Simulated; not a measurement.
# Calculated records

Lattice dynamics of TiSeS monolayer, Janus. The cell holds 3 atoms: 1 Ti, 1 S and 1 Se. Its edges and angles: a = 3.410 Å, b = 3.410 Å, c = 30.000 Å, α = 90.0°, β = 90.0°, γ = 120.0°. Vacuum lies along c. The calculation used DFT PBEsol, scalar-relativistic, plane waves, PAW, with cutoff 420 eV, 18×18×1 k-mesh, 6×6×1 q-mesh, Methfessel-Paxton occupations, smearing width 0.15 eV in one of its runs. The space group (within 0.01 Å) is P3m1, the area per atom is 3.36 Å² and the electronic character is no gap on this mesh. The highest optical mode at the zone centre (no LO-TO term) is 371 cm⁻¹. The lowest optical zone-centre mode is 122 cm⁻¹, the lowest mode on the q mesh (acoustic modes at Γ apart) is -82.6 cm⁻¹ and the highest frequency on the path or at a solved wavevector is 371 cm⁻¹. For “imaginary modes on the 6×6×1 q mesh” the answer is yes. It took 2 runs, 21 min in all on 8 threads of Arm Neoverse V1, shared host (the runs of this entry). Modes are clearly imaginary (beyond 10i cm⁻¹) at 1 of the 7 irreducible wavevectors, most at q = (0, -0.5, 0) (82.6i cm⁻¹), so this structure is not a minimum of the energy. The optical modes at Γ span 122 to 371 cm⁻¹. Values taken over the cell's volume include its vacuum. The program's warnings: eigensolver not converged and vibrations at or below zero. With no gap, or one that is small against the smearing, the frequencies hang on the k mesh and the smearing, most of all near Kohn anomalies. In a sheet or slab the interpolated bending branch near Γ is rough, since the rotational sum rule isn't imposed. A semilocal functional can close a gap that the real compound would have, so the metallic treatment may be an artefact of the level. A phonon run warned that its eigensolver left some bands unconverged in a pass. The starting cell was built on a prototype and not taken from a measurement. These are harmonic frequencies at zero temperature: anharmonic shifts, linewidths and thermal expansion are left out.

```xyz
3
Lattice="3.4100 0.0000 0.0000 -1.7050 2.9532 0.0000 0.0000 0.0000 30.0000" Properties=species:S:1:pos:R:3
Ti    0.0000    0.0000   10.0595
S     0.0000    1.9688   11.4042
Se    1.7050    0.9844    8.4362
```

[Logs are printed without paths, hosts, clocks, repeated set-up lines and the standing remarks that a program may print on its own settings, such as how far it seeks lower states.]

[Hosts, paths, dates, database ids (printed as entryN), source tags and the programs' standing remarks are cut or masked in the printed files.]
